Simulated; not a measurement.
# Cu-Ni stack of (100) layers: lattice stability ahead of a resistivity run, part 2 of 3

Question: is the lattice of Cu-Ni stack of (100) layers stable, and if so, what are its coupling constant and resistivity?

DFT PBEsol, scalar-relativistic, plane waves, PAW.

So far: Set-up; Relaxing cell and atoms.

## 3. Tight relaxation

No force is left; the cell is relaxed once more with another smearing and tight thresholds.

Contents of input.yaml:

```yaml
crystal:
  lattice:
    - [2.3546505907, 0.0, 0.0]
    - [0.0, 2.3546505907, 0.0]
    - [0.0, 0.0, 27.3200001408]
  atoms:
    - { symbol: Cu, position: [0.0, 0.0, 0.200405365] }
    - { symbol: Ni, position: [0.5, 0.5, 0.2666517336], spin: 0.44 }
  periodic: [true, true, false]
kpoints:
  mp_grid: { grid: [12, 12, 1] }
hamiltonian:
  xc: pbesol
scf:
  occupations: { method: gaussian, width: 0.15 }
output:
  forces: true
  stress: true
  eigenvalues: true
  populations: true
  write_density: true
  write_potential: true
  elf: true
  volumetric_format: npy
magnetization:
  spin_polarized: true
relax:
  adjacent_minimum: "off"
  f_tol: 0.001
  max_steps: 60
  cell: { stress_2d_tol: 0.002 }
```

Launch:

```sh
$ dft run input.yaml --threads 4 --pin off --max-ram 16384MiB --backend cpu --events-out ev --progress --plain --runs-dir out
```

Numbers of over 12 decimals in the logs are rounded to 6 here.

What it wrote:

```text
[the first part of the log is left out]
  E_ewald      = 57921.807229
  E_core_change = 0.403491  (= ΣΔE_core)
  E_smearing   = -0.033252  (= −TS)
  E_closure    = 0.000000  (closes the sum)
  Σ components = -12392.046419   (vs F -12392.046419, Δ=0.00e0)
--- Forces (eV/Å), atoms counted from 1 ---
  atom   1  Cu    -0.00000000     0.00000000     0.00093143
  atom   2  Ni     0.00000000     0.00000000    -0.00093150
  max |Σ_I F_I| component: 6.66e-8 eV/Å
--- 2D stress c σ (N/m, compression-positive) ---
       -0.000601       0.000000      -0.000000
        0.000000      -0.000601       0.000000
       -0.000000       0.000000      -0.000000
  P = ½ c Tr σ = -0.0006 N/m
--- Band table (eV; the first three rows and the last of 56) ---
[...]
--- Relaxed structure (3 steps of the walk, 3 accepted, 1 SCFs on fresh bases) ---
[...]
cell:  # Å, volume = 151.5710 Å³
    - [2.355416, 0.0, 0]
    - [0.0, 2.355416, 0.0]
    - [0, 0.0, 27.3200001408]
  atoms:
    - { symbol: Cu, position: [0, 0.0, 0.200410] }
    - { symbol: Ni, position: [0.5, 0.5, 0.266647] }
--- Löwdin populations: 2 sites ---
  site symbol       q [e]    m [muB]
     0     Cu     18.7881     0.0138
     1     Ni     17.8610     0.4191
  spilling = 0.009483 (of n_electrons = 37.000000)
```

The job ended after 34 s (4 threads of Arm Neoverse V1, shared host; peak memory 0.56 GiB).

Little changed from the start: no atom moved by 0.005 Å and no cell edge by 0.1 %.

This step gave:

```
magnetization          : 0.4103 μB
absolute magnetization : 0.4746 μB
site moments           : 0.01031, 0.4245 μB
```

Spin density in the ca plane at fractional y = 0.000, with atoms of Cu within 0.2 Å of it.

Values in units of 1e-2 e/Å³, 5 rows by 16 columns, each cell a mean:
```
 0.0  0.0  0.0  0.0 -0.1  1.6 -0.1 -0.3 -0.2  0.0  0.0  0.0  0.0  0.0  0.0  0.0
 0.0  0.0  0.0  0.0 -0.1 -0.1 -0.2 -0.2 -0.2  0.0  0.0  0.0  0.0  0.0  0.0  0.0
 0.0  0.0  0.0  0.0 -0.1 -0.2 -0.3 -0.1 -0.2  0.0  0.0  0.0  0.0  0.0  0.0  0.0
 0.0  0.0  0.0  0.0 -0.1  0.3 -0.2 -0.2 -0.2  0.0  0.0  0.0  0.0  0.0  0.0  0.0
 0.0  0.0  0.0  0.0 -0.1  2.9 -0.1 -0.4 -0.2  0.0  0.0  0.0  0.0  0.0  0.0  0.0
```
Columns run along c (16.0 Å, from fractional 0.00 to 0.59 of the cell), rows up along a (2.4 Å). Atoms in or near the plane, at fractional coordinates: Cu at (0.20, 0.00).

ELF in the ca plane at fractional y = 0.000, with atoms of Cu within 0.2 Å of it. It is the smooth field of the valence electrons, not physical close to the nuclei.

Values, 5 rows by 16 columns, each cell a mean:
```
0.00 0.00 0.01 0.07 0.15 0.47 0.22 0.28 0.23 0.07 0.01 0.00 0.00 0.00 0.00 0.00
0.00 0.00 0.01 0.08 0.19 0.20 0.24 0.25 0.24 0.07 0.01 0.00 0.00 0.00 0.00 0.00
0.00 0.00 0.01 0.08 0.22 0.21 0.27 0.24 0.24 0.08 0.01 0.00 0.00 0.00 0.00 0.00
0.00 0.00 0.01 0.07 0.16 0.26 0.22 0.26 0.24 0.07 0.01 0.00 0.00 0.00 0.00 0.00
0.00 0.00 0.01 0.07 0.15 0.63 0.23 0.28 0.23 0.07 0.01 0.00 0.00 0.00 0.00 0.00
```
Columns run along c (16.0 Å, from fractional 0.00 to 0.59 of the cell), rows up along a (2.4 Å). Atoms in or near the plane, at fractional coordinates: Cu at (0.20, 0.00).

Valence density in the ca plane at fractional y = 0.000, with atoms of Cu within 0.2 Å of it. It is the smooth field of the valence electrons, not physical close to the nuclei.

Values in e/Å³, 5 rows by 16 columns, each cell a mean:
```
 0  0  0  0  0 16  1  0  0  0  0  0  0  0  0  0
 0  0  0  0  0  1  0  0  0  0  0  0  0  0  0  0
 0  0  0  0  0  0  0  0  0  0  0  0  0  0  0  0
 0  0  0  0  0  4  1  0  0  0  0  0  0  0  0  0
 0  0  0  0  1 29  2  0  0  0  0  0  0  0  0  0
```
Columns run along c (16.0 Å, from fractional 0.00 to 0.59 of the cell), rows up along a (2.4 Å). Atoms in or near the plane, at fractional coordinates: Cu at (0.20, 0.00).

## 4. Phonons by linear response: q 2×2×1, k 6×6×1

Before any scattering is computed, the phonons show whether the structure is a minimum.

Contents of input.yaml:

```yaml
crystal:
  lattice:
    - [2.3554164117, 0.0, 0.0]
    - [0.0, 2.3554164117, 0.0]
    - [0.0, 0.0, 27.3200001408]
  atoms:
    - { symbol: Cu, position: [0.0, 0.0, 0.2004103912] }
    - { symbol: Ni, position: [0.5, 0.5, 0.2666467074], spin: 0.47 }
  periodic: [true, true, false]
kpoints:
  mp_grid: { grid: [6, 6, 1] }
hamiltonian:
  xc: pbesol
scf:
  occupations: { method: gaussian, width: 0.15 }
output:
  eigenvalues: true
  populations: true
magnetization:
  spin_polarized: true
phonons:
  method: dfpt
  qmesh: [2, 2, 1]
  temperatures: { t_max: 1000, t_step: 50 }
  qpath:
    path: [[0.0, 0.0, 0.0], [0.0, 0.5, 0.0], [0.5, 0.5, 0.0], [0.0, 0.0, 0.0]]
    npoints: 10
```

What it wrote:

```text
[...]
Crystal: 2 atoms, lattice volume = 151.571 Å³
Basis set: ecut = 420 eV, 2927 PW (Γ), exchange–correlation on 32×32×384 points (8 copies of the dense FFT grid, shifted against one another)
Bands: 23, of which v1, the nominal top of the filled ones, is band 19 counted from 1 (18 counted from 0)
Symmetry: 8 space group operations
[...]
k-points: 10 of 36
[...]
Starting moments: Σ|m| = 0.47 μB on 1 of 2 sites
[...]
SCF 1 converged in 15 iterations: F = -12392.055701 eV  dr2 = 9.90e-11
[...]
a single point of the input's cell can leave the moments in the input for a lower state (scf.lower_state_search): this run first made a single point of its cell. This run's own SCFs start from the density of the state that the single point found, with the moments in the input. The single point stayed on the moments in the input.
[...]
Stability of the state it starts from, as read at its close in the collinear treatment: not read negative (Ritz values of 1 − χ₀K, real part plus size of imaginary part, from 0.86 to 0.96, by its mixing steps under the symmetry group of the SCF that read it); its run was given moments
[...]
SCF iter  12: F=-12392.055701 eV  HF=-12392.055701 eV  |F-HF|=3.09e-11  |Δ(HF+E_count)|=  5.77e-10  Δρ=2.54e-8 (↑1.93e-8 ↓2.54e-8)  dr2=3.61e-12  dr2_m=1.13e-13  M=0.456 μB ∫|m|=0.553 μB  ethr=1.00e-12  ⟨swp⟩=9.6  Hψ=3142  notcnv=0
SCF 2 converged in 12 iterations: F = -12392.055701 eV  dr2 = 3.61e-12
phonons: the bands overlap, so this run is a metal and interpolates without the dipole-dipole term. If the crystal is really an insulator or semiconductor, its LO-TO splitting is missing
NSCF: frozen V_eff on 10 k-points
WARN: eigensolver did not converge (σ=↑ k=2): 1 band(s) unlocked after 2 eigensolves, warm-restarted (20 sweeps on the last) at ethr=1.98e-12 eV (storage-precision floor; scheduled 1.00e-12 eV) (lowest unlocked band 22, counted from 0; max residual 3.73e-5 eV among the unlocked bands, 3.73e-5 eV over every band; other slots of this pass that fall short are told together in one closing line; warning suppressed until the next SCF loop or pass starts)
WARN: eigensolver did not converge in 12 slots of this pass, the one above among them; of largest residual over every band (σ=↑ k=8): 1 band(s) unlocked (lowest unlocked band 22, counted from 0; max residual 9.75e-4 eV among the unlocked bands, 9.75e-4 eV over every band); of lowest unlocked band (σ=↑ k=2): band 22
[...]
DFPT response loops at q = (0, 0, 0) (fractional): preconditioner auto → none (partly filled bands, converged f_vac=0.796); β = 0.30; Anderson in place of MSR1
[...]
SCF converged after 12 iterations
Magnetization: 0.4558 μB (18.7279 up, 18.2721 down)
Absolute magnetization: 0.5551 μB (∫|ρ↑−ρ↓|, with the PAW one-centre terms)
[...]
Per-site moments (μB) at R_I (Å): [(0.00557176, 0.971609), (0.488481, 0.971609)]
Free energy (F): -12392.055701 eV
[...]
Internal energy: -12392.026527 eV  (E = F + TS)
E sigma→0 (E₀):  -12392.041114 eV
Entropy (-TS):   -0.029173 eV (-14.587 meV/atom)
Fermi energy:    -4.995368 eV
[...]
--- Band table (eV; the first three rows and the last of 20) ---
  k-point 0 ↑: bands = [... 15 lower, -6.4346, -6.4049, -5.5371, -5.5371, -5.2999, -4.3102, -0.3396, 0.0476]
  k-point 1 ↑: bands = [... 15 lower, -6.6465, -6.3308, -5.7171, -5.5511, -5.4808, -2.8592, 0.3866, 0.8183]
  k-point 2 ↑: bands = [... 15 lower, -6.8980, -6.0507, -5.9153, -5.4705, -4.3170, -0.2951, 1.8038, 2.6817]
  k-point 9 ↓: bands = [... 15 lower, -5.7838, -5.1474, -4.0402, 0.1627, 0.1627, 4.9741, 4.9741, 5.9332]
--- Phonons (Γ-DFPT): 4 representative perturbations + reference (Σ response iterations 38) ---
  ASR residual: 7.380e-5 → 0.000e0 eV/Å²; symmetrization residual: 2.804e-6 eV/Å²
  ASR residual per site (eV/Å²): 2.85e-5 7.38e-5
  Γ frequencies (cm⁻¹): 0.00 0.00 0.00 143.22 143.22 222.34
--- Phonons (arbitrary-q DFPT): 3 irreducible q on the 2×2×1 mesh ---
  q = [0.0000, 0.0000, 0.0000] (star 1, of the zone-centre solve; hermiticity 1.01e-6, symmetrization 4.42e-12): -0.00 -0.00 0.00 143.22 143.22 222.34
  q = [0.0000, -0.5000, 0.0000] (star 2, 6 solved perturbations in 96 linear systems a pass and spin channel, the states on 16 of 36 k-point pairs; hermiticity 3.87e-7, symmetrization 1.45e-13): 36.23 65.23 129.96 162.22 264.73 292.98
[...]
sum rule: each row above includes the acoustic sum rule's correction from the zone centre's row sums; it moved no ω² by more than (0.58 cm⁻¹)²
  mesh force constants: q→R imaginary residual 1.32e-17; ASR residual 7.380e-5 → 0.000e0 eV/Å²; symmetrization residual 3.553e-15 eV/Å²
  interpolated dispersion: 31 rows × 6 modes
  density of states and harmonic sums: on the 26×26×1 q-mesh, interpolated from the force constants of a 2×2×1 supercell (no non-analytic term)
  largest difference from the sums on the solved wave vectors: F 9.34e-2 eV, S 1.52e-4 and C_V 5.81e-5 eV/K
  zero-point energy: 0.063428 eV/cell   skipped modes (ω ≤ 0): 15, of them read as no rigid motion or as one in doubt: 12 (7.101e-2 modes/cell left out, lowest -28.28 cm⁻¹)   left out of the sums: 1.26e-2 of the cell's modes: C_V's classical limit lies that fraction below 3 k_B per atom; for a crystal, a wire or a layer, F and S can be off by more, and a phonons.interpolated_qmesh denser along its periods is the remedy for the sampling
--- Löwdin populations: 2 sites ---
  site symbol       q [e]    m [muB]
     0     Cu     18.7860     0.0044
     1     Ni     17.8678     0.4811
  spilling = 0.009356 (of n_electrons = 37.000000)
```

Wall time 80 s (4 threads); peak memory 1.5 GiB; 4.8 min of CPU time.

In the SCF lines HF is the Harris–Foulkes energy and dr2 the Hartree energy of the density residual, in eV; the loop may stop once dr2 is under the threshold and the program's other checks hold. Hψ counts applications of the Hamiltonian.

Numbers from this step:

```
magnetization                                                                  : 0.4558 μB
absolute magnetization                                                         : 0.5551 μB
site moments                                                                   : 0.005572, 0.4885 μB
share of imaginary modes in the plain interpolation between solved wavevectors : 0.0121
highest frequency, solved or plainly interpolated                              : 293 cm⁻¹
```

Solved on the 2×2×1 mesh alone; all other wavevectors are interpolated. The phonon branches at the labelled points (cm⁻¹):

```tsv
point	branch 1	branch 2	branch 3	branch 4	branch 5	branch 6
Γ	0	0	0	143	143	222
halfway	-28	69	118	158	224	234
X	36	65	130	162	265	293
halfway	137	167	181	193	256	288
M	149	196	226	226	285	285
halfway	92	162	164	206	221	231
Γ	0	0	0	143	143	222
```

The phonon branches as a text plot (rows in cm⁻¹):

```
    286 |            ************************
    273 |           *                 *      ***
    260 |            *****************          **
    246 |         ***                             **
    233 |       ****                  *****         ***
    219 |*********                *******  **********************
    206 |      *                    **          **  *****
    193 |                        ***************       **
    179 |    **                *****            ****     **
    166 |  **     ****************                  ***    ***
    153 | *     **                    *******                 **
    139 |*******              ********       ***       **       *
    126 |      *       ********                 **
    112 |    ** **** **                           **     **
     99 |           *       **                           **
     86 |         ** **     **                      ***
     72 |  **   **     ** **                           **  ***
     59 |                ***
     45 |      *                                         **   **
     32 | *  **        ***                                    **
     19 |  **                                              ***
      5 |**          **                                       ***
     -8 | ***
    -21 |    ********
         Γ               X               M                      Γ
```

Lowest modes at the softest wavevector of the mesh. Modes at q = (0.500, 0.000, 0.000), with each element's share of the kinetic energy:

```tsv
mode	frequency (cm⁻¹)	Cu %	Ni %
1	36.2	100	0
2	65.2	0	100
3	130.0	85	15
4	162.2	10	90
5	264.7	15	85
6	293.0	90	10
```

Displacements in mode 1 (36.2 cm⁻¹), the largest set to 1, in the home cell:
```
Cu1 0.00 1.00 0.00
Ni2 0.00 0.00 0.00
```

Displacements in mode 4 (162.2 cm⁻¹), the largest set to 1, in the home cell:
```
Cu1 0.31 0.00 0.00
Ni2 0.00 0.00 1.00
```

The modes has structure finer than the step of the table below, so its rows give means over 10 cm⁻¹, whole bins alone (the curve runs from -38.1 to 311 cm⁻¹). Peaks (cm⁻¹: height): Cu 69.5: 0.0117, 133.2: 0.0236, 170.6: 0.0136, 223.3: 0.0226, 243.0: 0.0116, 258.4: 0.0152, 284.8: 0.0272; Ni 69.5: 0.0119, 102.5: 0.0136, 133.2: 0.0162, 170.6: 0.0309, 201.3: 0.0127, 223.3: 0.0332, 256.2: 0.0201.

Phonopy on the run's constants, 21x21x1 mesh, Gaussian sigma 2.5 cm⁻¹. Modes against wavenumber; means over each step; values in 1/cm⁻¹/cell:

```tsv
wavenumber (cm⁻¹)	Cu	Ni
-30	0.00139	0.00104
-20	0.00155	0.00118
-10	0.00113	8.7e-4
0	0.00127	0.00120
10	9.1e-4	8.7e-4
20	0.00305	0.00234
30	0.00778	0.00617
40	0.00424	0.00290
50	0.00457	0.00268
60	0.00304	0.00272
70	0.00933	0.0101
80	0.00711	0.00690
90	0.00604	0.00598
100	0.00984	0.0105
110	0.0105	0.00974
120	0.0117	0.00666
130	0.0204	0.0123
140	0.0201	0.0131
150	0.0109	0.00796
160	0.0113	0.0167
170	0.0125	0.0290
180	0.0101	0.0244
190	0.00691	0.0168
200	0.00716	0.0102
210	0.00681	0.00761
220	0.0158	0.0228
230	0.0117	0.0171
240	0.00921	0.0106
250	0.00913	0.0148
260	0.0133	0.0164
270	0.0129	0.00366
280	0.0213	0.00290
290	0.0162	0.00176
300	7.1e-4	7.3e-5
```

No LO-TO term; unit eigenvectors of the mass-weighted matrix. Modes at Γ, with each element's share of the kinetic energy:

```tsv
mode	frequency (cm⁻¹)	symmetry	Cu %	Ni %
1	0.0	unnamed	52	48
2	0.0	unnamed	52	48
3	0.0	unnamed	52	48
4	143.2	E	48	52
5	143.2	E	48	52
6	222.3	A1	48	52
```

Displacements in mode 5 (143.2 cm⁻¹), the largest set to 1:
```
Cu1 -0.92 -0.04  0.00
Ni2  1.00  0.04  0.00
```

Displacements in mode 6 (222.3 cm⁻¹), the largest set to 1:
```
Cu1  0.00  0.00 -0.92
Ni2  0.00  0.00  1.00
```

Among the solved wavevectors the lowest mode, translations apart, is 36.2 cm⁻¹, so these are real on this k mesh.

## 5. Electron–phonon run: q 3×3×1, k 9×9×1, scattering 16×16×1

Phonons, couplings and the Boltzmann equation in one run.

Changes to input.yaml since step 4:

```diff
@@ -10,3 +10,3 @@
 kpoints:
-  mp_grid: { grid: [6, 6, 1] }
+  mp_grid: { grid: [9, 9, 1] }
 hamiltonian:
@@ -22,3 +22,3 @@
   method: dfpt
-  qmesh: [2, 2, 1]
+  qmesh: [3, 3, 1]
   temperatures: { t_max: 1000, t_step: 50 }
@@ -27 +27,4 @@
     npoints: 10
+  electrical_resistivity:
+    mesh: [16, 16, 1]
+    temperatures: [20.0, 50.0, 77.0, 100.0, 150.0, 200.0, 300.0, 400.0, 600.0, 800.0]
```

What it wrote:

```text
[the first part of the log is left out]
  E_vpaw       = -982.196687  (= ΣTr[D̂ρ^β])
  E_aug_tail   = 0.000757  (compensation charges beyond the density's cutoff)
  E_ewald      = 57921.807229
  E_core_change = 0.403491  (= ΣΔE_core)
  E_smearing   = -0.028947  (= −TS)
  E_closure    = -0.000000  (closes the sum)
  Σ components = -12392.047976   (vs F -12392.047976, Δ=0.00e0)
--- Band table (eV; the first three rows and the last of 30) ---
  k-point 0 ↑: bands = ["-117.1154", "-107.7719", "-74.6003", "-74.5899", "-74.5899", "-68.3057", "-68.3057", "-68.1234", "-13.1617", "-10.1621", "-9.2419", "-8.1375", "-7.2766", "-7.0649", "-7.0649", "-6.4501", "-6.4484", "-5.5403", "-5.5403", "-5.3383", "-4.3285", "-0.3413", "0.0474"]
  k-point 1 ↑: bands = ["-117.1137", "-107.7691", "-74.6069", "-74.5987", "-74.5885", "-68.3306", "-68.3036", "-68.1210", "-12.8196", "-9.8984", "-9.1253", "-8.0350", "-7.4425", "-7.1263", "-7.0471", "-6.5665", "-6.2032", "-5.9195", "-5.5276", "-5.4424", "-3.5498", "-0.0180", "0.3907"]
  k-point 2 ↑: bands = ["-117.1093", "-107.7620", "-74.6498", "-74.5946", "-74.5851", "-68.3935", "-68.2984", "-68.1147", "-11.8708", "-9.3825", "-8.6856", "-7.9934", "-7.5821", "-7.0796", "-7.0187", "-6.8301", "-6.4538", "-5.7125", "-5.4851", "-5.3650", "-2.0990", "0.9445", "1.4125"]
  k-point 14 ↓: bands = ["-117.0746", "-107.2614", "-74.7036", "-74.7034", "-74.5624", "-68.0127", "-68.0123", "-67.6806", "-9.5422", "-8.8877", "-8.6199", "-8.6165", "-6.5534", "-6.3209", "-6.2825", "-5.9104", "-5.2755", "-4.4361", "-0.9721", "0.5100", "3.2630", "5.2010", "6.0173"]
--- Phonons (Γ-DFPT): 4 representative perturbations + reference (Σ response iterations 20) ---
  ASR residual: 4.469e-5 → 0.000e0 eV/Å²; symmetrization residual: 3.041e-8 eV/Å²
  ASR residual per site (eV/Å²): 1.73e-5 4.47e-5
  Γ frequencies (cm⁻¹): 0.00 0.00 0.00 144.21 144.21 227.14
--- Phonons (arbitrary-q DFPT): 3 irreducible q on the 3×3×1 mesh ---
  q = [0.0000, 0.0000, 0.0000] (star 1, of the zone-centre solve; hermiticity 1.05e-8, symmetrization 1.72e-12): -0.00 0.00 0.00 144.21 144.21 227.14
  q = [0.0000, 0.3333, 0.0000] (star 4, 6 solved perturbations on 45 of 81 k-point pairs; hermiticity 1.68e-8, symmetrization 3.34e-11): -44.43 85.32 92.80 161.79 250.22 265.62
  q = [0.3333, 0.3333, 0.0000] (star 4, 4 solved perturbations in 252 linear systems a pass and spin channel, the states on 81 of 81 k-point pairs; hermiticity 9.34e-9, symmetrization 4.20e-12): 105.84 160.63 205.01 221.75 257.15 258.01
  sum rule: each row above includes the acoustic sum rule's correction from the zone centre's row sums; it moved no ω² by more than (0.46 cm⁻¹)²
  mesh force constants: q→R imaginary residual 0.00e0; ASR residual 4.469e-5 → 0.000e0 eV/Å²; symmetrization residual 2.665e-15 eV/Å²
  interpolated dispersion: 31 rows × 6 modes
  density of states and harmonic sums: on the 27×27×1 q-mesh, interpolated from the force constants of a 3×3×1 supercell (no non-analytic term)
  largest difference from the sums on the solved wave vectors: F 1.45e-1 eV, S 1.97e-4 and C_V 5.22e-5 eV/K
  zero-point energy: 0.062026 eV/cell   skipped modes (ω ≤ 0): 26, of them read as no rigid motion or as one in doubt: 23 (1.701e-1 modes/cell left out, lowest -44.43 cm⁻¹)   left out of the sums: 2.90e-2 of the cell's modes: C_V's classical limit lies that fraction below 3 k_B per atom; for a crystal, a wire or a layer, F and S can be off by more, and a phonons.interpolated_qmesh denser along its periods is the remedy for the sampling
--- Löwdin populations: 2 sites ---
  site symbol       q [e]    m [muB]
     0     Cu     18.7837     0.0008
     1     Ni     17.8691     0.3778
  spilling = 0.009383 (of n_electrons = 37.000000)
Error: electrical resistivity: the mode of lowest frequency at the wavevector [0.0000, 0.3125, 0.0000] is imaginary, -44.64 cm⁻¹ (written negative): the force constants describe an unstable lattice; relax the structure, enlarge phonons.supercell (under dfpt, kpoints.mp_grid), or, with a block electrical_resistivity or superconductivity, name a file of force constants under which the crystal is stable (phonons.electron_phonon_force_constants)
The harmonic force constants that this run solved are whole in <dir>
```

Elapsed: 2.5 min, on 4 threads; peak memory 1.6 GiB.

The run ended with an error.

The program's message: “electrical resistivity: the mode of lowest frequency at the wavevector [0.0000, 0.3125, 0.0000] is imaginary, -44.64 cm⁻¹ (written negative): the force constants describe an unstable lattice; relax th …”

The run stops because a mode is imaginary on the scattering mesh, where no scattering rate is defined; denser k meshes, other smearings and, between solved wavevectors, finer q meshes show whether the instability is real.

[end of part 2 of 3]

[Logs are printed without paths, hosts, clocks, repeated set-up lines and the standing remarks that a program may print on its own settings, such as how far it seeks lower states.]

[Hosts, paths, dates, database ids (printed as entryN), source tags and the programs' standing remarks are cut or masked in the printed files.]
